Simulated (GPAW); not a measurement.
## 1T-MnSSe monolayer: dipole along the normal against field, fitted and tested on a withheld row

System: 1T-MnSSe monolayer, 1 Se, 1 Mn and 1 S in the cell. Cell as run: a = 3.402, b = 3.402, c = 20.770 Å, angles 90.0, 90.0, 120.0°, 3 atoms. From the study “Screening of a field by 1T-MnSSe monolayer”.

Method: GPAW, PAW setups; layer in a repeated cell with vacuum, relaxation of atoms and in-plane cell; induced dipole against applied field (GPAW 26.7.0). Settings shared by all rows: cutoff 400 eV. The relaxation of atoms and cell ran in a fully periodic cell without the dipole layer, so the atoms of this polar layer felt a small spurious field. One magnetic start was tried; another order may lie lower. The layer's cell and atoms come from the relaxation; spin-orbit coupling and temperature are left out.

The table, with one value held back:

```csv
field (V/Å),dipole along the normal (e·Å)
-0.2,-0.0828
-0.1,-0.0554
-0.05,?
0,-0.0278
0.05,-0.0143
0.1,-0.0006
0.2,0.0268
0.3,0.0543
```

Fit the rows given and predict the dipole along the normal at field = -0.05 V/Å.

**Law.** In a weak field the induced dipole is proportional to the field, so the points should lie on a straight line whose intercept is the permanent dipole. In symbols, p = c0 + c1 F, with dipole along the normal in e·Å.

**Fit.** Least squares on 7 rows: the means are 0.05 for F and -0.0142571 for the value; the sums about the means are Sxx = 0.175 and Sxy = 0.047965. So c1 = Sxy/Sxx = 0.274086 and c0 = -0.0142571 − c1 × 0.05 = -0.027961.

```csv
field (V/Å),computed,fit,computed − fit
-0.2,-0.0828,-0.08278,-0.00002
-0.1,-0.0554,-0.05537,-0.00003
0,-0.0278,-0.02796,0.00016
0.05,-0.0143,-0.01426,-0.00004
0.1,-0.0006,-0.00055,-0.00005
0.2,0.0268,0.02686,-0.00006
0.3,0.0543,0.05426,0.00004
```

The slope, 0.274 e Å²/V, is the response of the cell; times 14.40 eV Å it is a polarisability volume α of 3.95 Å³. Over the cell's area of 10.02 Å², 4πα/A = 4.95 Å, which in a slab model is d (1 − 1/ε).

**Prediction.** At field = -0.05 V/Å the law predicts -0.04167 e·Å. The computed value is -0.0417 e·Å, within one unit of its last digit of the prediction. The row lies between fitted rows, so this is an interpolation. The miss is of the size of the rounding of the printed values.

Wall times in the study that this comes from, which may hold more runs than are used here (GPAW, whole script, PBE, spin-polarised, MnSeS, 3 atoms, k-mesh 9×9, cutoff 400 eV): 8 runs, 39 s to 2.5 min each, on 1 thread of Arm Neoverse V2, shared host.

[Logs are printed without paths, hosts, clocks, repeated set-up lines and the standing remarks that a program may print on its own settings, such as how far it seeks lower states.]

[Hosts, paths, dates, database ids (printed as entryN), source tags and the programs' standing remarks are cut or masked in the printed files.]
